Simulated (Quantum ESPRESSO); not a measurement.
# TiTeSe (P3m1): the Ti K absorption edge

Aim: the near-edge shape at the Ti K edge of TiTeSe (P3m1), and what the core hole does to it.

Main program and level: Quantum ESPRESSO 7.5; X-ray absorption near-edge structure, plane-wave PAW LDA, one-electron final states by a Lanczos continued fraction.

## (1) The starting structure

The structure is trigonal, space group P3m1 (No. 156). Conventional cell: a = 3.685 Å, b = 3.685 Å, c = 6.635 Å, α = 90.00°, β = 90.00°, γ = 120.00°. Nearest to Te lie 3 Ti at 2.79 Å. Nearest to Se lie 3 Ti at 2.54 Å. Nearest to Ti lie 3 Se at 2.54 Å and 3 Te at 2.79 Å. Farther neighbours and most contacts between anions are not listed.

Coordinates:

```cif
data_structure
_symmetry_space_group_name_H-M 'P3m1'
_symmetry_Int_Tables_number 156
_cell_length_a 3.6851
_cell_length_b 3.6851
_cell_length_c 6.6348
_cell_angle_alpha 90.000
_cell_angle_beta 90.000
_cell_angle_gamma 120.000
_cell_volume 78.03
loop_
_atom_site_label
_atom_site_type_symbol
_atom_site_symmetry_multiplicity
_atom_site_Wyckoff_symbol
_atom_site_fract_x
_atom_site_fract_y
_atom_site_fract_z
_atom_site_occupancy
Te1 Te 1 c 0.66667 0.33333 0.25167 1
Se1 Se 1 b 0.33333 0.66667 0.76962 1
Ti1 Ti 1 a 0.00000 0.00000 0.97872 1
```

## (2) Ground state of the crystal

The ground state comes first: it tells whether the system has a gap, which decides how the excited electron is treated.

scf.in

```
&control
   calculation='scf', prefix='x', pseudo_dir='../pp', outdir='tmp', tprnfor=.true.
/
&system
   ibrav=0, nat=3, ntyp=3, nbnd=12
   ecutwfc=40, ecutrho=310
   occupations='smearing', smearing='mv', degauss=0.015
/
&electrons
   conv_thr=3.0e-08, electron_maxstep=120
   mixing_beta=0.5
/
ATOMIC_SPECIES
Te 1.0 Te.lda-n-kjpaw.UPF
Se 1.0 Se.lda-n-kjpaw.UPF
Ti3 1.0 Ti.lda-nx-kjpaw.UPF
CELL_PARAMETERS angstrom
  3.68512791 0.00000000 0.00000000
  -1.84256396 3.19141439 0.00000000
  0.00000000 0.00000000 6.63475060
ATOMIC_POSITIONS crystal
Te   0.66666667 0.33333333 0.25166794
Se   0.33333333 0.66666667 0.76961768
Ti3  0.00000000 0.00000000 0.97871539
K_POINTS automatic
8 8 4 0 0 0
```

Te.lda-n-kjpaw.ld1.in

```
&input
   title='Te', zed=52., rel=1, iswitch=3, dft='PZ',
   config='[Kr] 5s2 5p4 4d10 5d-1'
/
&inputp
   file_pseudopw='Te.lda-n-kjpaw.UPF', author='',
   lpaw=.true.,
   pseudotype=3,
   lloc=-1,
   rcloc=2.1,
   which_augfun='PSQ',
   rmatch_augfun_nc=.true.,
   nlcc=.true.,
   new_core_ps=.true.,
   rcore=1.8,
   tm=.true.,
   lgipaw_reconstruction=.true., use_paw_as_gipaw=.true.
/
6
5S  1  0  2.00  0.00  1.70  2.10  0.0
5S  1  0  0.00  6.30  1.70  2.10  0.0
5P  2  1  4.00  0.00  1.60  2.30  0.0
5P  2  1  0.00  6.30  1.60  2.30  0.0
5D  3  2  0.00  0.50  1.60  2.40  0.0
5D  3  2  0.00  4.30  1.60  2.40  0.0
```

Se.lda-n-kjpaw.ld1.in

```
&input
   title='Se', zed=34., rel=1, iswitch=3, dft='PZ',
   config='[Ar] 4s2 4p4 3d10 4d-1'
/
&inputp
   file_pseudopw='Se.lda-n-kjpaw.UPF', author='',
   lpaw=.true.,
   pseudotype=3,
   lloc=2,
   which_augfun='PSQ',
   rmatch_augfun_nc=.true.,
   nlcc=.true.,
   new_core_ps=.true.,
   rcore=1.8,
   tm=.true.,
   lgipaw_reconstruction=.true., use_paw_as_gipaw=.true.
/
5
4S  1  0  2.00  0.00  1.50  1.90  0.0
4S  1  0  0.00  0.30  1.50  1.90  0.0
4P  2  1  4.00  0.00  1.50  1.90  0.0
4P  2  1  0.00  0.30  1.50  1.90  0.0
4D  3  2 -2.00  0.50  1.90  1.90  0.0
```

Ti.lda-nx-kjpaw.ld1.in

```
&input
   title='Ti', zed=22., rel=1, iswitch=3, dft='PZ',
   config='[Ar] 4s2 4p0 3d2'
/
&inputp
   file_pseudopw='Ti.lda-nx-kjpaw.UPF', author='',
   lpaw=.true.,
   pseudotype=3,
   lloc=-1,
   rcloc=2.55,
   which_augfun='PSQ',
   rmatch_augfun_nc=.true.,
   nlcc=.true.,
   new_core_ps=.true.,
   rcore=1.3,
   tm=.true.,
   lgipaw_reconstruction=.true., use_paw_as_gipaw=.true.
/
6
4S  1  0  2.00  0.00  2.00  2.75  0.0
4S  1  0  0.00  3.00  2.00  2.75  0.0
4P  2  1  0.00  0.00  2.00  2.75  0.0
4P  2  1  0.00  3.00  2.00  2.75  0.0
3D  3  2  2.00  0.00  1.20  2.30  0.0
3D  3  2  0.00  0.30  1.20  2.30  0.0
```

Command:

```
> OMP_NUM_THREADS=1 mpirun --oversubscribe --bind-to none -np 4 pw.x -nk 4 -in scf.in > scf.out
```

The log of the run:

```text
     [... banner and references ...]
using ibrav=0 with symmetry is DISCOURAGED, use correct ibrav instead

     G-vector sticks info
     --------------------

     Using Slab Decomposition

     bravais-lattice index     =            0
     lattice parameter (alat)  =       6.9639  a.u.
     unit-cell volume          =     526.5710 (a.u.)^3
     number of atoms/cell      =            3
     number of atomic types    =            3
     number of electrons       =        16.00
     number of Kohn-Sham states=           12
     kinetic-energy cutoff     =      40.0000  Ry
     charge density cutoff     =     310.0000  Ry
     scf convergence threshold =      3.0E-08
     mixing beta               =       0.5000
     number of iterations used =            8  plain     mixing
     Exchange-correlation= SLA  PZ   NOGX NOGC
                           (   1   1   0   0   0   0   0)

     celldm(1)=   6.963882  celldm(2)=   0.000000  celldm(3)=   0.000000
     celldm(4)=   0.000000  celldm(5)=   0.000000  celldm(6)=   0.000000

     crystal axes: (cart. coord. in units of alat)
               a(1) = (   1.000000   0.000000   0.000000 )
               a(2) = (  -0.500000   0.866025   0.000000 )
               a(3) = (   0.000000   0.000000   1.800413 )

     reciprocal axes: (cart. coord. in units 2 pi/alat)
               b(1) = (  1.000000  0.577350 -0.000000 )
               b(2) = (  0.000000  1.154701  0.000000 )
               b(3) = (  0.000000 -0.000000  0.555428 )

     PseudoPot. #1 for Te:     Pseudo is Projector augmented-wave + core cor, Zval =  6.0

     PseudoPot. #2 for Se:     Pseudo is Projector augmented-wave + core cor, Zval =  6.0

     PseudoPot. #3 for Ti:     Pseudo is Projector augmented-wave + core cor, Zval =  4.0

     atomic species   valence    mass     pseudopotential
     Te                6.00     1.00000     Te( 1.00)
     Se                6.00     1.00000     Se( 1.00)
     Ti3               4.00     1.00000     Ti( 1.00)

      6 Sym. Ops. (no inversion) found

   Cartesian axes

     site n.     atom                  positions (alat units)
         1        Te     tau(   1) = (   0.5000000   0.2886751   0.4531061  )
         2        Se     tau(   2) = (  -0.0000000   0.5773503   1.3856293  )
         3        Ti3    tau(   3) = (   0.0000000   0.0000000   1.7620915  )

     number of k points=    35  Marzari-Vanderbilt smearing, width (Ry)=  0.0150
                       cart. coord. in units 2pi/alat
        k(    1) = (   0.0000000   0.0000000   0.0000000), wk =   0.0078125
        k(    2) = (   0.0000000   0.0000000   0.1388571), wk =   0.0156250
        k(    3) = (   0.0000000   0.0000000  -0.2777141), wk =   0.0078125
        k(    4) = (   0.0000000   0.1443376   0.0000000), wk =   0.0468750
        k(    5) = (   0.0000000   0.1443376   0.1388571), wk =   0.0468750
[...]
k(   33) = (   0.0000000  -0.4330127   0.1388571), wk =   0.0468750
        k(   34) = (  -0.1250000  -0.3608439   0.1388571), wk =   0.0937500
        k(   35) = (  -0.1250000  -0.5051815   0.1388571), wk =   0.0937500

     Dense  grid:    48641 G-vectors     FFT dimensions: (  40,  40,  72)

     Smooth grid:    17889 G-vectors     FFT dimensions: (  30,  30,  54)

     Initial potential from superposition of free atoms

     starting charge      15.9985, renormalised to      16.0000
     Starting wfcs are   17 randomized atomic wfcs
     Checking if some PAW data can be deallocated...

     per-process dynamical memory:    72.7 Mb

     Self-consistent Calculation

     iteration #  1     ecut=    40.00 Ry     beta= 0.50
     Davidson diagonalization with overlap
     ethr =  1.00E-02,  avg # of iterations =  2.0

     Threshold (ethr) on eigenvalues was too large:
     Diagonalizing with lowered threshold

     Davidson diagonalization with overlap
     ethr =  3.84E-04,  avg # of iterations =  2.9

[...]
estimated scf accuracy    <       0.00000140 Ry

     iteration #  9     ecut=    40.00 Ry     beta= 0.50
     Davidson diagonalization with overlap
     ethr =  8.78E-09,  avg # of iterations =  4.1

     total energy              =    -618.23403710 Ry
     estimated scf accuracy    <       0.00000009 Ry

     iteration # 10     ecut=    40.00 Ry     beta= 0.50
     Davidson diagonalization with overlap
     ethr =  5.71E-10,  avg # of iterations =  4.4

     End of self-consistent calculation

          k = 0.0000 0.0000 0.0000 (  2239 PWs)   bands (ev):

    -7.8932  -5.9851   0.6076   3.2476   3.2476   5.1122   5.9038   5.9038
     6.3977   6.4981   6.4981   8.9038

          k = 0.0000 0.0000 0.1389 (  2221 PWs)   bands (ev):

    -7.8532  -6.0794   1.0331   3.2568   3.2568   4.2014   5.9004   5.9004
     6.4407   6.4407   6.5721   8.9971

          k = 0.0000 0.0000-0.2777 (  2186 PWs)   bands (ev):

    -7.8097  -6.1750   1.7232   3.1880   3.2662   3.2662   5.8972   5.8972
     6.3859   6.3859   6.6442   9.0896

          k = 0.0000 0.1443 0.0000 (  2238 PWs)   bands (ev):

    -7.7748  -5.8663   0.8106   2.8480   3.2721   4.8903   5.2058   5.4613
     6.0999   6.7268   6.7894   8.3228

          k = 0.0000 0.1443 0.1389 (  2228 PWs)   bands (ev):

    -7.7391  -5.9500   1.2067   2.7767   3.2912   4.4522   4.9315   5.4143
     6.0950   6.7406   6.9626   8.2403

          k = 0.0000 0.1443-0.2777 (  2220 PWs)   bands (ev):

[...]
k = 0.0000 0.2887 0.0000 (  2248 PWs)   bands (ev):

[...]
k = 0.0000 0.2887-0.2777 (  2238 PWs)   bands (ev):

[...]
k = 0.0000 0.4330-0.2777 (  2266 PWs)   bands (ev):

[...]
k = 0.0000-0.5774 0.0000 (  2228 PWs)   bands (ev):

[...]
k = 0.0000-0.5774 0.1389 (  2256 PWs)   bands (ev):

[...]
k = 0.0000-0.5774-0.2777 (  2260 PWs)   bands (ev):

[...]
k = 0.1250 0.2165-0.2777 (  2238 PWs)   bands (ev):

[...]
k = 0.1250 0.3608-0.2777 (  2250 PWs)   bands (ev):

[...]
k = 0.1250 0.5052-0.2777 (  2260 PWs)   bands (ev):

[...]
k = 0.2500 0.4330 0.1389 (  2252 PWs)   bands (ev):

[...]
k = 0.2500 0.4330-0.2777 (  2262 PWs)   bands (ev):

[...]
k = 0.2500 0.5774 0.0000 (  2259 PWs)   bands (ev):

[...]
k = 0.2500 0.5774 0.1389 (  2260 PWs)   bands (ev):

[...]
k = 0.2500 0.5774-0.2777 (  2244 PWs)   bands (ev):

[...]
k = 0.0000-0.1443 0.1389 (  2228 PWs)   bands (ev):

[...]
k = 0.0000-0.2887 0.1389 (  2237 PWs)   bands (ev):

[...]
k = 0.0000-0.4330 0.1389 (  2252 PWs)   bands (ev):

    -7.1470  -5.0970   0.9938   1.7072   2.5662   3.2031   4.3513   4.8070
     5.5866   6.7477   7.0664   8.1172

          k =-0.1250-0.3608 0.1389 (  2250 PWs)   bands (ev):

    -7.2402  -5.2612   1.4203   2.0280   2.5496   3.0735   4.1882   4.5372
     5.9320   6.7621   7.0835   7.8002

          k =-0.1250-0.5052 0.1389 (  2258 PWs)   bands (ev):

    -7.0165  -4.8576   0.8141   1.5557   2.7712   2.9842   3.9276   4.0348
     5.9612   6.7494   6.9497   8.0033

     the Fermi energy is     5.5777 ev

!    total energy              =    -618.23403714 Ry
     total all-electron energy =    -20136.050949 Ry
     estimated scf accuracy    <          6.6E-09 Ry
     smearing contrib. (-TS)   =      -0.00052849 Ry
     internal energy E=F+TS    =    -618.23350864 Ry

     The total energy is F=E-TS. E is the sum of the following terms:
     one-electron contribution =       8.01199944 Ry
     hartree contribution      =       5.38320291 Ry
     xc contribution           =     -43.12096065 Ry
     ewald contribution        =     -41.51479347 Ry
     one-center paw contrib.   =    -546.99295688 Ry

     convergence has been achieved in  10 iterations

     Forces acting on atoms (cartesian axes, Ry/au):

     atom    1 type  1   force =     0.00000000   -0.00000000   -0.00534093
     atom    2 type  2   force =     0.00000000    0.00000000    0.01013376
     atom    3 type  3   force =     0.00000000    0.00000000   -0.00479283

     Total force =     0.012417     Total SCF correction =     0.000122

     XML data file, charge density, pseudopotentials, collected wavefunctions

=------------------------------------------------------------------------------=
   JOB DONE.
=------------------------------------------------------------------------------=
```

Wall time 8.1 s (4 MPI ranks of Arm Neoverse V1, shared host); peak memory 0.11 GiB; 32 s of CPU time.

Absorbing atoms carry a label of their own (element plus a letter or digit), as the spectrum program needs them as separate species.

The mesh shows no gap, so the system is treated as a metal and the core electron is put at the Fermi level (neutral cell).

## (3) Spectrum without a core hole, Ti atom 3

Without a hole the spectrum is the empty density of states of the right symmetry on the absorber, weighted by matrix elements. It needs only the small cell and serves as the baseline.

The absorber has 3 Se at 2.54 Å and 3 Te at 2.79 Å (distorted octahedral, site symmetry 3m).

xspectra.in

```
&input_xspectra
   calculation='xanes_dipole', edge='K'
   prefix='x', outdir='tmp', xiabs=3, xe0=5.5777
   xonly_plot=.false., x_save_file='xanes.sav'
   xniter=3000, xcheck_conv=20, xerror=0.005
   xcoordcrys=.false., xepsilon(1)=1, xepsilon(2)=0, xepsilon(3)=0
/
&plot
   xnepoint=413, xemin=-10, xemax=45, terminator=.true., cut_occ_states=.true.
   xgamma=0.4
/
&pseudos
   filecore='../Ti.wfc'
/
&cut_occ
   cut_desmooth=0.1, cut_stepl=0.05, cut_stepu=0.05, cut_ierror=1e-5
/
7 7 4 0 0 0
```

Command:

```
> OMP_NUM_THREADS=1 mpirun --oversubscribe --bind-to none -np 4 xspectra.x -nk 4 -in xspectra.in > xspectra.out
```

The log of the run:

```text
     [... banner and references ...]
Reading input_file

     calculation: xanes_dipole

     xepsilon  [cartesian coordinates]:   1.000000   0.000000   0.000000

     xonly_plot: FALSE
        => complete calculation: Lanczos + spectrum plot

     filecore (core-wavefunction file): ../Ti.wfc

     main plot parameters:
        cut_occ_states: TRUE
        gamma_mode:  constant
        -> using xgamma [eV]:  0.40
        xemin [eV]: -10.00
        xemax [eV]:  45.00
        xnepoint:  413
        xe0 [eV]:   5.577700 (energy zero read in input file)

[...]
Results of STEP 1 successfully written in x_save_file
     x_save_file name:
     ->  xanes.sav
     x_save_file version:  2

     ... End STEP 1 ...

     ... Begin STEP 2 ...

     The spectrum is calculated using the following parameters:
        xe0 [eV]:    5.5777
        the occupied states are elimintate from the spectrum
        xemin [eV]: -10.00
        xemax [eV]:  45.00
        xnepoint:  413
        constant broadening parameter [eV]:    0.400
        Core level energy [eV]:  -4966.
         (from electron binding energy of neutral atoms in X-ray data booklet)

     Cross-section successfully written in xanes.dat

     ... End STEP 2 ...

                                END JOB XSpectra
```

It took 59 s on 4 MPI ranks; peak memory 0.1 GiB.

The Ti K spectrum, Ti atom 3, no core hole (energy from the energy zero of the input (xe0, at the border of filled and empty states); intensity scaled to a mean of 1 over the first 20 eV; the points at xe0, where the cut of filled states can leave a spike, are interpolated; polarised curves are means over the symmetry-equivalent atoms):

| E (eV) | isotropic | ε ⊥ c | ε ∥ c |
| --- | --- | --- | --- |
| -2.0 | 0.03 | 0.03 | 0.02 |
| -1.5 | 0.03 | 0.03 | 0.03 |
| -1.0 | 0.04 | 0.04 | 0.03 |
| -0.5 | 0.05 | 0.06 | 0.04 |
| 0.0 | 0.10 | 0.11 | 0.08 |
| 0.5 | 0.16 | 0.19 | 0.11 |
| 1.0 | 0.23 | 0.29 | 0.11 |
| 1.5 | 0.23 | 0.29 | 0.11 |
| 2.0 | 0.17 | 0.20 | 0.11 |
| 2.5 | 0.20 | 0.22 | 0.16 |
| 3.0 | 0.18 | 0.19 | 0.14 |
| 3.5 | 0.14 | 0.15 | 0.12 |
| 4.0 | 0.15 | 0.16 | 0.14 |
| 4.5 | 0.24 | 0.24 | 0.22 |
| 5.0 | 0.39 | 0.39 | 0.40 |
| 5.5 | 0.69 | 0.71 | 0.66 |
| 6.0 | 0.79 | 0.79 | 0.78 |
| 6.5 | 0.93 | 0.92 | 0.95 |
| 7.0 | 1.23 | 1.18 | 1.32 |
| 7.5 | 1.40 | 1.33 | 1.54 |
| 8.0 | 1.55 | 1.58 | 1.49 |
| 8.5 | 1.68 | 1.80 | 1.43 |
| 9.0 | 1.82 | 2.01 | 1.44 |
| 9.5 | 1.78 | 2.03 | 1.29 |
| 10.0 | 1.44 | 1.59 | 1.16 |
| 10.5 | 1.30 | 1.22 | 1.47 |
| 11.0 | 1.07 | 0.92 | 1.36 |
| 11.5 | 0.99 | 0.89 | 1.20 |
| 12.0 | 1.21 | 1.08 | 1.47 |
| 12.5 | 1.28 | 1.13 | 1.59 |
| 13.0 | 1.31 | 1.21 | 1.51 |
| 13.5 | 1.25 | 1.21 | 1.31 |
| 14.0 | 1.34 | 1.33 | 1.38 |
| 14.5 | 1.26 | 1.27 | 1.26 |
| 15.0 | 1.31 | 1.32 | 1.29 |
| 15.5 | 1.13 | 1.08 | 1.24 |
| 16.0 | 1.21 | 1.08 | 1.49 |
| 16.5 | 1.22 | 1.13 | 1.40 |
| 17.0 | 1.24 | 1.18 | 1.34 |
| 17.5 | 1.22 | 1.22 | 1.23 |
| 18.0 | 1.22 | 1.18 | 1.31 |
| 18.5 | 1.52 | 1.58 | 1.39 |
| 19.0 | 1.58 | 1.65 | 1.46 |
| 19.5 | 1.38 | 1.39 | 1.36 |
| 20.0 | 1.27 | 1.24 | 1.32 |
| 20.5 | 1.29 | 1.33 | 1.21 |
| 21.0 | 1.30 | 1.39 | 1.11 |
| 21.5 | 1.21 | 1.35 | 0.91 |
| 22.0 | 1.22 | 1.32 | 1.00 |
| 22.5 | 1.37 | 1.44 | 1.23 |
| 23.0 | 1.44 | 1.47 | 1.38 |
| 23.5 | 1.26 | 1.27 | 1.24 |
| 24.0 | 1.24 | 1.30 | 1.12 |
| 24.5 | 1.28 | 1.36 | 1.11 |
| 25.0 | 1.25 | 1.30 | 1.15 |
| 25.5 | 1.22 | 1.30 | 1.05 |
| 26.0 | 1.27 | 1.31 | 1.19 |
| 26.5 | 1.27 | 1.23 | 1.36 |
| 27.0 | 1.15 | 1.06 | 1.34 |
| 27.5 | 1.04 | 0.99 | 1.12 |
| 28.0 | 1.10 | 1.08 | 1.15 |
| 28.5 | 1.15 | 1.22 | 1.03 |
| 29.0 | 1.20 | 1.19 | 1.21 |
| 29.5 | 1.15 | 1.08 | 1.29 |
| 30.0 | 1.11 | 1.08 | 1.17 |
| 30.5 | 1.20 | 1.21 | 1.18 |
| 31.0 | 1.19 | 1.22 | 1.14 |
| 31.5 | 1.23 | 1.26 | 1.18 |
| 32.0 | 1.20 | 1.19 | 1.21 |

Main maxima below 30 eV (height): 1.2 eV (0.26), 9.2 eV (1.87), 13.9 eV (1.35), 18.8 eV (1.60), 20.8 eV (1.34), 22.8 eV (1.45) and 24.7 eV (1.33). A K edge sees empty p states. The first eV above the zero hold little dipole weight, as the lowest empty bands are of d character; the main edge, of 4p character, rises through 0.6 near 5 eV above the zero.

## (4) Another broadening

The final state's lifetime shortens with energy, so measured features broaden above the edge; the saved Lanczos coefficients are redrawn with a width that grows.

xspectra_plot.in

```
&input_xspectra
   calculation='xanes_dipole', edge='K'
   prefix='x', outdir='tmp', xiabs=3, xe0=5.5777
   xonly_plot=.true., x_save_file='xanes.sav'
   xniter=3000, xcheck_conv=20, xerror=0.005
   xcoordcrys=.false., xepsilon(1)=1, xepsilon(2)=0, xepsilon(3)=0
/
&plot
   xnepoint=413, xemin=-10, xemax=45, terminator=.true., cut_occ_states=.true.
   gamma_mode='variable', gamma_energy(1)=4, gamma_energy(2)=25, gamma_value(1)=0.47, gamma_value(2)=4
/
&pseudos
   filecore='../Ti.wfc'
/
&cut_occ
   cut_desmooth=0.1, cut_stepl=0.05, cut_stepu=0.05, cut_ierror=1e-5
/
7 7 4 0 0 0
```

Command:

```
> OMP_NUM_THREADS=1 xspectra.x -in xspectra_plot.in > xspectra_plot.out
```

The log of the run:

```text
     [... banner and references ...]
Reading input_file
     -------------------------------------------------------------------------

     calculation: xanes_dipole

     xonly_plot: TRUE
        => only the spectrum plot

     main plot parameters:
        cut_occ_states: TRUE
        gamma_mode:  variable
        -> first, constant up to point ( 4.00, 0.47) [eV]
        -> then, linear up to point (25.00, 4.00) [eV]
        -> finally, constant up to xemax
        xemin [eV]: -10.00
        xemax [eV]:  45.00
        xnepoint:  413
[...]
xemin [eV]: -10.00
        xemax [eV]:  45.00
        xnepoint:  413
        energy-dependent broadening parameter:
         -> first, constant up to point ( 4.00, 0.47) [eV]
         -> then, linear up to point (25.00, 4.00) [eV]
         -> finally, constant up to xemax
        Core level energy [eV]:  -4966.
         (from electron binding energy of neutral atoms in X-ray data booklet)

     Cross-section successfully written in xanes.dat

     -------------------------------------------------------------------------
                                END JOB XSpectra
     -------------------------------------------------------------------------
[key lines of the parts left out:]
Fermi level [eV]:   5.9320
```

It took 5.2 s on 1 MPI rank; peak memory 0.05 GiB.

With a Lorentzian half width 0.47 eV up to 4 eV, rising linearly to 4 eV at 25 eV, the maxima are 1.2 eV (0.27), 9.0 eV (1.53) and 18.8 eV (1.30).

(Part 1 of 4 ends here.)

[Banner, clock and machine lines of the logs are left out without a mark of their own.]

[Logs are printed without paths, hosts, clocks, repeated set-up lines and the standing remarks that a program may print on its own settings, such as how far it seeks lower states.]

[Hosts, paths, dates, database ids (printed as entryN), source tags and the programs' standing remarks are cut or masked in the printed files.]

[Lists of maxima count a maximum above −3 eV only where it reaches 4 % of the highest in the window and stands out from its surroundings by 2 % of it (1.5 % where it reaches 55 %); shoulders and weaker maxima are passed over, and of the rest the first, up to two pre-edge ones and the few strongest are named.]
